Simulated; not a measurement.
# TiC/MgO/Ag: the effect of an inserted layer, part 2 of 6

The clean TiC/MgO/Ag junction against two with a changed interface. The lower electrode is TiC rock salt(001), the upper one Ag fcc(001); the barrier is MgO rock salt(001) (non-polar). In the first transport cell, after relaxation, the nearest pair of electrode and barrier is C–Mg at 2.27 Å, along the normal, at the lower face and Ag–O at 2.64 Å, along the normal, at the upper one. Added layers are forced onto the same net, whatever their own spacing. All share a net of side 3.005 Å, which strains the lower electrode by -1.8 %, the upper one by +2.4 % and the barrier by +0.0 %, against typed lattice constants near PBE's. The first steps treat the bulk electrodes alone.

PBE DFT, plane waves, PAW files (the session's first sound run).

So far: The structure; The strained electrode, 4 atoms, electrode TiC rock salt(001); Layer spacing of the electrode, 2 atoms, electrode Ag fcc(001).

## Step 4: Relaxation, 20 atoms

System of this step: TiC/MgO/Ag. The cell holds 20 atoms: 4 C, 4 Ti, 4 O, 4 Mg and 4 Ag. Its edges and angles: a = 3.005 Å, b = 3.005 Å, c = 39.545 Å, α = 90.0°, β = 90.0°, γ = 90.0°. Vacuum lies along c.

Tunnelling depends exponentially on distance, so the interfaces are relaxed first. A short slab in vacuum serves: only the barrier and the layers next to it are taken over, and later cells can add or drop layers in the barrier's middle. The dipole correction removes the field that unlike faces would set up across the vacuum.

input.yaml reads:

```yaml
crystal:
  lattice:
    - [3.005, 0.0, 0.0]
    - [0.0, 3.005, 0.0]
    - [0.0, 0.0, 39.544907972]
  atoms:
    - { symbol: C, position: [0.5, 0.5, 0.2023016467] }
    - { symbol: Ti, position: [0.0, 0.0, 0.2023016467] }
    - { symbol: C, position: [0.0, 0.0, 0.2577601367] }
    - { symbol: Ti, position: [0.5, 0.5, 0.2577601367] }
    - { symbol: C, position: [0.5, 0.5, 0.3132186268] }
    - { symbol: Ti, position: [0.0, 0.0, 0.3132186268] }
    - { symbol: C, position: [0.0, 0.0, 0.3686771169] }
    - { symbol: Ti, position: [0.5, 0.5, 0.3686771169] }
    - { symbol: O, position: [0.5, 0.5, 0.4270917173] }
    - { symbol: Mg, position: [0.0, 0.0, 0.4270917173] }
    - { symbol: O, position: [0.0, 0.0, 0.4808306434] }
    - { symbol: Mg, position: [0.5, 0.5, 0.4808306434] }
    - { symbol: O, position: [0.5, 0.5, 0.5345695695] }
    - { symbol: Mg, position: [0.0, 0.0, 0.5345695695] }
    - { symbol: O, position: [0.0, 0.0, 0.5883084955] }
    - { symbol: Mg, position: [0.5, 0.5, 0.5883084955] }
    - { symbol: Ag, position: [0.0, 0.0, 0.6429299401] }
    - { symbol: Ag, position: [0.5, 0.5, 0.6945194112] }
    - { symbol: Ag, position: [0.0, 0.0, 0.7461088823] }
    - { symbol: Ag, position: [0.5, 0.5, 0.7976983533] }
kpoints:
  mp_grid: { grid: [8, 8, 1] }
scf:
  occupations: { method: fermi_dirac, width: 0.1 }
  max_iter: 150
hamiltonian:
  xc: pbe
efield:
  axis: 3
  dipole_correction: true
relax:
  f_tol: 0.04
  max_steps: 60
output:
  forces: true
```

Command:

```sh
> dft run input.yaml --threads 4 --pin off --max-ram 12288MiB --backend cpu --events-out ev --progress --plain --runs-dir out
```

Numbers of over 12 decimals in the logs are rounded to 6 here.

What it wrote:

```text
[...]
Crystal: 20 atoms, lattice volume = 357.092 Å³
Basis set: ecut = 420 eV, 6845 PW (Γ), exchange–correlation on 48×48×540 points (8 copies of the dense FFT grid, shifted against one another)
Bands: 123, of which v1, the nominal top of the filled ones, is band 102 counted from 1 (101 counted from 0)
Symmetry: 8 space group operations
[...]
k-points: 15 of 64
[...]
SCF iter   1: F=—  HF=-51344.721067 eV  |F-HF|=—  |Δ(HF+E_count)|=         —  Δρ=2.84e-3  dr2=5.52e-1  ethr=1.77e-3  p=-0.008 e·Å  D=-4.24e-3 V/Å  ΔV_dip=0.17 eV  dr2_dipole=1.99e-1  V_vac-E_F(+/−)=4.32/4.16 eV  ⟨swp⟩=7.2  Hψ=7122  notcnv=0  defer=18
efield: sawtooth ramp at fractional position 0.9500 (placed from the atoms, in the widest stretch of the axis that holds none; the zero of the levels goes with the place), width 0.1000; the density the first Hamiltonian is built on has a dipole p = -0.008 e·Å; the dipole correction subtracts the counter field D = -4.24e-3 V/Å, which shifts the + side's vacuum level by +0.17 eV against the − side's; the planar-averaged density in the ramp window peaks in size at 6.9e-5 e/Å³
[...]
SCF iter   2: F=—  HF=-51344.729998 eV  |F-HF|=—  |Δ(HF+E_count)|=   8.93e-3  Δρ=2.42e-3  dr2=9.03e-2  ethr=2.71e-4  p=-0.016 e·Å  D=-8.23e-3 V/Å  ΔV_dip=0.33 eV  dr2_dipole=3.75e-3  V_vac-E_F(+/−)=4.30/3.97 eV  ⟨swp⟩=2.0  Hψ=2480  notcnv=0  defer=60
[...]
SCF iter   6: F=-51344.725713 eV  HF=-51344.725714 eV  |F-HF|=1.24e-6  |Δ(HF+E_count)|=   2.17e-5  Δρ=3.53e-5  dr2=3.79e-6  ethr=1.96e-8  p=-0.016 e·Å  D=-8.02e-3 V/Å  ΔV_dip=0.32 eV  dr2_dipole=5.72e-7  V_vac-E_F(+/−)=4.30/3.98 eV  ⟨swp⟩=3.2  Hψ=6910  notcnv=0
SCF 1 converged in 6 iterations: F = -51344.725713 eV  dr2 = 3.79e-6
[...]
relax step   1: F+E_penalty+E_count = -51344.72571261 eV  Δ(F+E_penalty+E_count) = +0.000e0 eV  max|allowed force component| = 2.076e0 eV/Å  Δτ_max = 0.0000 Å  (6 SCF iters, dr2 threshold 4.00e-5 eV, accepted)
[...]
SCF iter   1: F=—  HF=-51345.071609 eV  |F-HF|=—  |Δ(HF+E_count)|=         —  Δρ=4.85e-3  dr2=3.44e-1  ethr=1.72e-4  p=-0.016 e·Å  D=-8.02e-3 V/Å  ΔV_dip=0.32 eV  dr2_dipole=2.41e-1  V_vac-E_F(+/−)=4.36/4.05 eV  ⟨swp⟩=1.5  Hψ=6050  notcnv=0  defer=58
efield: sawtooth ramp at fractional position 0.9500 (handed on by an earlier solve), width 0.1000; the density the first Hamiltonian is built on has a dipole p = -0.016 e·Å; the dipole correction subtracts the counter field D = -8.02e-3 V/Å, which shifts the + side's vacuum level by +0.32 eV against the − side's; the planar-averaged density in the ramp window peaks in size at 7.2e-6 e/Å³
[...]
SCF iter   2: F=—  HF=-51345.067255 eV  |F-HF|=—  |Δ(HF+E_count)|=   4.35e-3  Δρ=4.15e-3  dr2=1.49e-1  ethr=1.69e-4  p=0.005 e·Å  D=2.78e-3 V/Å  ΔV_dip=-0.11 eV  dr2_dipole=1.29e-3  V_vac-E_F(+/−)=4.32/4.43 eV  ⟨swp⟩=2.6  Hψ=2988  notcnv=0  defer=58
[...]
SCF iter   6: F=-51345.043308 eV  HF=-51345.043319 eV  |F-HF|=1.10e-5  |Δ(HF+E_count)|=   3.32e-7  Δρ=3.72e-5  dr2=9.76e-6  ethr=3.54e-8  p=0.005 e·Å  D=2.47e-3 V/Å  ΔV_dip=-0.10 eV  dr2_dipole=4.24e-6  V_vac-E_F(+/−)=4.29/4.39 eV  ⟨swp⟩=4.1  Hψ=5675  notcnv=0
SCF 2 converged in 6 iterations: F = -51345.043308 eV  dr2 = 9.76e-6
relax step   2: F+E_penalty+E_count = -51345.04330758 eV  Δ(F+E_penalty+E_count) = -3.176e-1 eV  max|allowed force component| = 6.349e-1 eV/Å  Δτ_max = 0.1472 Å  (6 SCF iters, dr2 threshold 1.00e-4 eV, accepted)
[...]
SCF iter   6: F=-51345.138398 eV  HF=-51345.138417 eV  |F-HF|=1.92e-5  |Δ(HF+E_count)|=   1.89e-5  Δρ=7.10e-5  dr2=2.22e-5  ethr=1.24e-8  p=0.007 e·Å  D=3.53e-3 V/Å  ΔV_dip=-0.14 eV  dr2_dipole=9.44e-7  V_vac-E_F(+/−)=4.27/4.41 eV  ⟨swp⟩=3.4  Hψ=7470  notcnv=0
SCF 3 converged in 6 iterations: F = -51345.138398 eV  dr2 = 2.22e-5
relax step   3: F+E_penalty+E_count = -51345.13839804 eV  Δ(F+E_penalty+E_count) = -9.509e-2 eV  max|allowed force component| = 2.128e-1 eV/Å  Δτ_max = 0.1836 Å  (6 SCF iters, dr2 threshold 2.52e-5 eV, accepted)
[...]
relax step   4: F+E_penalty+E_count = -51345.15010623 eV  Δ(F+E_penalty+E_count) = -1.171e-2 eV  max|allowed force component| = 1.695e-1 eV/Å  Δτ_max = 0.1160 Å  (7 SCF iters, dr2 threshold 4.24e-6 eV, accepted)
[...]
relax step   5: F+E_penalty+E_count = -51345.15260091 eV  Δ(F+E_penalty+E_count) = -2.495e-3 eV  max|allowed force component| = 7.178e-2 eV/Å  Δτ_max = 0.0284 Å  (6 SCF iters, dr2 threshold 3.22e-6 eV, accepted)
[...]
relax step   6: F+E_penalty+E_count = -51345.15277053 eV  Δ(F+E_penalty+E_count) = -1.696e-4 eV  max|allowed force component| = 5.509e-2 eV/Å  Δτ_max = 0.0117 Å  (7 SCF iters, accepted)
SCF iter   1: F=—  HF=-51345.153134 eV  |F-HF|=—  |Δ(HF+E_count)|=         —  Δρ=3.44e-4  dr2=8.94e-4  ethr=8.99e-6  p=0.009 e·Å  D=4.63e-3 V/Å  ΔV_dip=-0.18 eV  dr2_dipole=8.56e-5  V_vac-E_F(+/−)=4.23/4.41 eV  ⟨swp⟩=2.1  Hψ=3138  notcnv=0  defer=113
[...]
SCF iter   6: F=-51345.153198 eV  HF=-51345.153198 eV  |F-HF|=1.40e-8  |Δ(HF+E_count)|=   9.45e-8  Δρ=6.28e-6  dr2=7.88e-8  ethr=4.90e-11  p=0.009 e·Å  D=4.63e-3 V/Å  ΔV_dip=-0.18 eV  dr2_dipole=2.18e-8  V_vac-E_F(+/−)=4.23/4.41 eV  ⟨swp⟩=3.9  Hψ=7842  notcnv=0
SCF 7 converged in 6 iterations: F = -51345.153198 eV  dr2 = 7.88e-8
relax step   7: F+E_penalty+E_count = -51345.15319776 eV  Δ(F+E_penalty+E_count) = -4.272e-4 eV  max|allowed force component| = 1.262e-2 eV/Å  Δτ_max = 0.0077 Å  (6 SCF iters, accepted)
SCF converged after 6 iterations
Free energy (F): -51345.153198 eV
[...]
Internal energy: -51345.078996 eV  (E = F + TS)
E sigma→0 (E₀):  -51345.116097 eV
Entropy (-TS):   -0.074202 eV (-3.710 meV/atom)
Fermi energy:    7.227767 eV
Dipole field:    D = 0.004481 V/Å  (p = 0.008842 e·Å, saw-weighted, corrected)
Work function:   Φ+ = 4.2343 eV   Φ− = 4.4115 eV
Levels:          The Fermi level and band energies are counted from a zero that moves with the ramp; work functions are not
[...]
--- Forces (eV/Å), atoms counted from 1 ---
  atom   1  C      0.00000000     0.00000000     0.00005940
  atom   2  Ti     0.00000000     0.00000000     0.00045642
  atom   3  C      0.00000000    -0.00000000     0.00027988
  atom   4  Ti     0.00000000     0.00000000     0.00083751
  atom   5  C      0.00000000     0.00000000     0.00108596
  atom   6  Ti     0.00000000    -0.00000000     0.00063258
  atom   7  C      0.00000000     0.00000000     0.00253294
  atom   8  Ti    -0.00000000     0.00000000    -0.00541098
  atom   9  O      0.00000000     0.00000000     0.00587395
  atom  10  Mg    -0.00000000     0.00000000    -0.00175050
  atom  11  O     -0.00000000    -0.00000000    -0.00578436
  atom  12  Mg     0.00000000     0.00000000     0.00141330
  atom  13  O     -0.00000000    -0.00000000    -0.01083488
  atom  14  Mg     0.00000000     0.00000000     0.01261725
  atom  15  O     -0.00000000     0.00000000    -0.00800332
  atom  16  Mg     0.00000000     0.00000000     0.00606948
  atom  17  Ag    -0.00000000     0.00000000    -0.00042119
  atom  18  Ag     0.00000000     0.00000000     0.00082113
  atom  19  Ag    -0.00000000     0.00000000    -0.00024399
  atom  20  Ag    -0.00000000     0.00000000    -0.00030064
  max |Σ_I F_I| component: 7.01e-5 eV/Å
--- Relaxed structure (7 steps of the walk, 7 accepted, 0 SCFs on fresh bases) ---
  F+E_penalty+E_count = -51345.15319776 eV   max|allowed force component| = 1.262e-2 eV/Å
  atoms:
    - { symbol: C, position: [0.500000, 0.500000, 0.199667] }
    - { symbol: Ti, position: [1.3704721636818604e-18, 0, 0.202838] }
    - { symbol: C, position: [-4.384645412158026e-18, 0, 0.256045] }
    - { symbol: Ti, position: [0.500000, 0.500000, 0.256891] }
    - { symbol: C, position: [0.500000, 0.500000, 0.311596] }
    - { symbol: Ti, position: [-4.146739397371732e-18, 0, 0.311597] }
    - { symbol: C, position: [-4.092737733643196e-18, 0, 0.367076] }
    - { symbol: Ti, position: [0.500000, 0.500000, 0.366455] }
    - { symbol: O, position: [0.500000, 0.500000, 0.424644] }
    - { symbol: Mg, position: [-6.625446979812809e-18, 0, 0.424500] }
    - { symbol: O, position: [-5.941765890471928e-18, 0, 0.478507] }
    - { symbol: Mg, position: [0.500000, 0.500000, 0.478500] }
    - { symbol: O, position: [0.500000, 0.500000, 0.532401] }
    - { symbol: Mg, position: [-5.856612658135809e-18, 0, 0.532279] }
    - { symbol: O, position: [-5.473881722278281e-18, 0, 0.586168] }
    - { symbol: Mg, position: [0.500000, 0.500000, 0.586517] }
    - { symbol: Ag, position: [2.5524208425899813e-17, 0, 0.652913] }
    - { symbol: Ag, position: [0.500000, 0.500000, 0.702321] }
    - { symbol: Ag, position: [1.8299687837939532e-17, 0, 0.753266] }
    - { symbol: Ag, position: [0.500000, 0.500000, 0.802592] }
```

It took 1.9 min on 4 threads of Arm Neoverse V1, shared host; peak memory 1.4 GiB.

This run has no spin polarisation, although Ti can carry a moment.

The steps of the relaxation:

| step | energy less that of the first step (eV) | largest force component (eV/Å) |
| --- | --- | --- |
| 1 | 0.0000 | 2.0757 |
| 2 | -0.3176 | 0.6349 |
| 3 | -0.4127 | 0.2127 |
| 4 | -0.4244 | 0.1695 |
| 5 | -0.4269 | 0.0718 |
| 6 | -0.4271 | 0.0551 |
| 7 | -0.4275 | 0.0126 |

Forces are held to the 8 operations that the run works with; a distortion that breaks them can't arise in this run.

The atoms that moved most (Å):

| atom | dx | dy | dz | length |
| --- | --- | --- | --- | --- |
| Ag17 | 0.000 | 0.000 | 0.395 | 0.395 |
| Ag18 | 0.000 | 0.000 | 0.309 | 0.309 |
| Ag19 | 0.000 | 0.000 | 0.283 | 0.283 |
| Ag20 | 0.000 | 0.000 | 0.194 | 0.194 |
| C1 | 0.000 | 0.000 | -0.104 | 0.104 |
| Mg10 | 0.000 | 0.000 | -0.102 | 0.102 |
| O9 | 0.000 | 0.000 | -0.097 | 0.097 |
| Mg12 | 0.000 | 0.000 | -0.092 | 0.092 |

This step gave:

```yaml
free_energy: -51345.1532 eV
fermi_energy: 7.228 eV
work_function_upper_face: 4.234 eV
work_function_lower_face: 4.412 eV
dipole_moment: 0.008842 e·Å
dipole_field: 0.004481 V/Å
```

The largest force component on a free atom ends at 0.013 eV/Å. The work functions of the outer faces are 4.41 and 4.23 eV.

(Continued in part 3 of 6.)

[Logs are printed without paths, hosts, clocks, repeated set-up lines and the standing remarks that a program may print on its own settings, such as how far it seeks lower states.]

[Hosts, paths, dates, database ids (printed as entryN), source tags and the programs' standing remarks are cut or masked in the printed files.]
